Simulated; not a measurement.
# Relaxation energies, trap level and residence time of an excess hole in a model of amorphous 59Ga₂O₃–41P₂O₅

Ionising radiation can leave holes on the oxygen atoms of a phosphate glass, where they colour it. Whether such a hole stays depends on how much energy the network gains by relaxing around it. The light it absorbs depends on a different energy. We obtain both for one hole in a 64-atom periodic model of amorphous gallium phosphate, and test whether two eigenvalues can replace a difference of total energies.

## Four energies and two structures

Let R₀ be the relaxed structure of the neutral cell and R_q that of the cell with one electron removed. E₀ and E_q are the energies of the neutral and the charged cell. Two relaxation energies follow:

λ_q = E_q(R₀) − E_q(R_q)

λ₀ = E₀(R_q) − E₀(R₀)

The first is what the charged cell gains by relaxing; the second is the strain left in the network if the hole is then filled. If both energies are parabolas along the displacement Q from R₀ to R_q, then λ_q = ½k_qQ² and λ₀ = ½k₀Q². Equal force constants make them equal.

The vertical level, at fixed atoms, is

V(R) = E₀(R) − E_q(R) = E(N) − E(N−1)

Subtracting its values on the two structures gives an identity, with no assumption about parabolas:

V(R_q) − V(R₀) = λ_q + λ₀

## The vertical level from eigenvalues

Janak's theorem, ∂E/∂f = ε, concerns the occupation f of one spin state. Integrated at fixed atoms, it gives

V = ∫₀¹ ε(f) df

The approximation is to take ε as linear in f. The integral is then the mean of its end values:

V_SJ = ½[ε₀(R_q) + ε_q(R_q)]

Here ε₀ is the level in the neutral cell and ε_q the same level in the charged cell. Their difference, U = ε₀(R_q) − ε_q(R_q), is the curvature of E(N). It contains the self-interaction of the localised state and the interaction with its periodic images and the neutralising background.

## Release by heat

Thermal release returns the hole to the frontier level of the unrelaxed network. We take the cost as λ_q, with no extra barrier, and an attempt frequency ν:

τ = ν⁻¹ exp(λ_q/k_BT)

## The worked example

The energies and levels are computed with the PBE functional, sampling the zone centre only. In the entry for u, α is the Madelung constant, ε₀ the vacuum permittivity and V the cell volume.

| quantity | symbol | value | unit | origin |
| --- | --- | --- | --- | --- |
| energy of the neutral cell on its own structure R₀, less −79831 eV | E_0(R_0) | −0.39883 | eV | computed [1] |
| energy of the charged cell on R₀ (first step of its relaxation), same zero | E_q(R_0) | −4.91519 | eV | computed [1] |
| energy of the charged cell on its relaxed structure R_q | E_q(R_q) | −5.12771 | eV | computed [1] |
| energy of the neutral cell on R_q | E_0(R_q) | 0.60250 | eV | computed [1] |
| highest filled level of the neutral cell on R₀, on the runs' scale (zero at the mean electrostatic potential) | ε_0(R_0) | 4.6668 | eV | computed [1] |
| highest filled level of the neutral cell on R_q | ε_0(R_q) | 6.6682 | eV | computed [1] |
| the same level in the charged cell on R_q (now empty in one spin) | ε_q(R_q) | 4.9508 | eV | computed [1] |
| distance from the highest filled to the lowest empty level of the neutral cell on R₀, zone centre (either may be an isolated state) | E_g | 2.72 | eV | computed [1] |
| temperature | T | 300 | K | chosen condition |
| attempt frequency | ν | 1.00×10¹³ | 1/s | assumed, of the order of a lattice vibration |
| unscreened image energy of a unit point charge in this cell, αe²/(8πε₀V^(1/3)) | u | 2.22 | eV | from the cell, by an Ewald sum |

[1] Computed: unnamed code, Kohn-Sham DFT, PBE, PAW, plane waves; PAW set soft_1.

Constants: k_B = 8.6173×10⁻⁵ eV/K.

The spin moments show where the hole sits after relaxation.

Atoms with the largest spin moments in the charged, relaxed cell (moments in spheres about the atoms) (computed: unnamed code, Kohn-Sham DFT, PBE, PAW, plane waves; PAW set soft_1):

| atom | moment (μB) | share of the summed magnitudes |
| --- | --- | --- |
| O | 0.35 | 0.45 |
| O | 0.21 | 0.27 |
| O | 0.070 | 0.091 |

Two oxygen atoms together carry roughly 0.7 of the summed magnitudes, so the relaxed state is localised.

The relaxation energies are

λ_q = −4.91519 − (−5.12771) = 0.213 eV

λ₀ = 0.60250 − (−0.39883) = 1.00 eV

The vertical levels are

V(R₀) = −0.39883 − (−4.91519) = 4.5164 eV

V(R_q) = 0.60250 − (−5.12771) = 5.7302 eV

The trap level therefore moves up into the gap by

λ_q + λ₀ = 0.213 + 1.00 = 1.21 eV

The eigenvalue of the neutral cell moves much further:

Δε = 6.6682 − 4.6668 = 2.00 eV

For the relaxed structure, the midpoint and the curvature are

V_SJ = (6.6682 + 4.9508)/2 = 5.8095 eV

U = 6.6682 − 4.9508 = 1.72 eV

On R₀ the filled eigenvalue lies much closer to the vertical level:

δ(R₀) = 4.6668 − 4.5164 = 0.15 eV

At 300 K the residence time is

τ = exp[0.213/(8.6173×10⁻⁵ × 300)]/(1.00×10¹³ s⁻¹) = 3.8×10⁻¹⁰ s

| quantity | by hand | reference | unit | hand value less reference |
| --- | --- | --- | --- | --- |
| vertical level on R_q: midpoint of two eigenvalues against the difference of total energies | 5.8095 | 5.7302 (a) | eV | +0.079 |
| the neutral cell's eigenvalue alone against the same difference | 6.6682 | 5.7302 (a) | eV | +0.938 |
| relaxation energy of the charged cell against the strain energy of the neutral one (equal for equal parabolas) | 0.213 | 1.00 (a) | eV | −0.787 (−79 %) |

(a) Full calculation, as in [1].

## What the comparison shows

The references are total-energy results from the same set of PBE runs, not measurements. The midpoint lies 0.079 eV above the total-energy difference, whereas the neutral cell's eigenvalue alone is 0.938 eV too high. The midpoint rule thus works well here, but this says nothing about the quality of the functional.

Nor does the small miss prove that ε is closely linear. If ε contains a term cf², the mean of the end values exceeds the integral by c/2 − c/3 = c/6. Were this the whole cause, c would be about 0.5 eV, and the slope of ε would change by about 1 eV between f = 0 and f = 1. The midpoint can thus come close to the integral even when ε is clearly curved, because only a sixth of c enters the error.

The two relaxation energies are far from equal. Unequal force constants alone would require k_q to be about one fifth of k₀. But the charged cell does not stay in one kind of state: the full calculation shows the hole on R₀ spread over many oxygen atoms, and it gathers mainly on two as the network relaxes. An extended initial state can lie below the parabola of the trapped state, which makes λ_q small. The eigenvalues fit this picture. For linear ε, δ is half the curvature, which would put the curvature on R₀ near 0.3 eV. The full calculation gives roughly 0.24 eV there, against 1.72 eV on R_q. The relaxation also changes which gallium atoms some oxygen atoms are bonded to, so parabolas are at best a rough description here.

## Cell size and functional

No finite-size correction has been applied. Write κ∞ and κ_s for the electronic and static dielectric constants, which were not computed for this model. The neutral cell on R_q keeps the ionic polarisation of the trapped charge, so λ₀ lacks a term u(1/κ∞ − 1/κ_s). With rough oxide-glass values of 3 and 7, this is about 0.4 eV.

For λ_q the correction has the opposite sign. The hole is spread out on R₀ and localised on R_q, so the image energy lowers mainly the relaxed state, and λ_q is too large by about u/κ_s. With the same rough constants this is 0.3 eV, more than the whole computed value. Both corrections would widen the inequality between λ_q and λ₀.

For λ_q, PBE errs the other way: it favours spread-out carriers and so understates both relaxation energies. The calculation therefore does not settle whether this hole is bound at all.

## Use in an experiment

The sum λ_q + λ₀ can guide a search for optical absorption by the trapped hole. Light lifts a valence electron into the trap and leaves the hole in the frontier state while the atoms remain at R_q. If the strain costs that cell the same λ₀ as the neutral one, the photon energy is

E_q(R₀) + λ₀ − E_q(R_q) = λ_q + λ₀

This places the absorption in the near infrared at this level of theory. An error of several tenths of an eV is tolerable for choosing a broad spectral range, but not for assigning a measured band. Another sample of the disordered network would also contain different traps.

The residence time is far more sensitive to such errors: at 300 K, 0.06 eV in λ_q changes it by a factor of ten. Taken at face value, the hole leaves in under a nanosecond. An additional barrier, or a mobility edge beyond the frontier level, would lengthen the stay, while the finite-size correction would shorten it. The time is therefore neither a bound nor a basis for predicting how long radiation-induced colour persists. That would need larger cells, several samples and a functional that localises holes more reliably.

Wall times in the study that this comes from, which may hold more runs than are used here (Ga13P9O42, 64 atoms, k-mesh 1×1×1, cutoff 420 eV), all on 4 threads of Arm Neoverse V2, shared host:

| run | level | charge | runs | wall time |
| --- | --- | --- | --- | --- |
| relaxation of atoms | PBE | 0 | 1 | 50 s |
| SCF and DOS | PBE | 0 | 2 | 11 to 12 s each |
| relaxation of atoms | PBE, spin-polarised | -1 | 1 | 57 s |
| SCF and DOS | PBE, spin-polarised | +1 | 2 | 28 to 51 s each |
| relaxation of atoms | PBE, spin-polarised | +1 | 1 | 4.7 min |
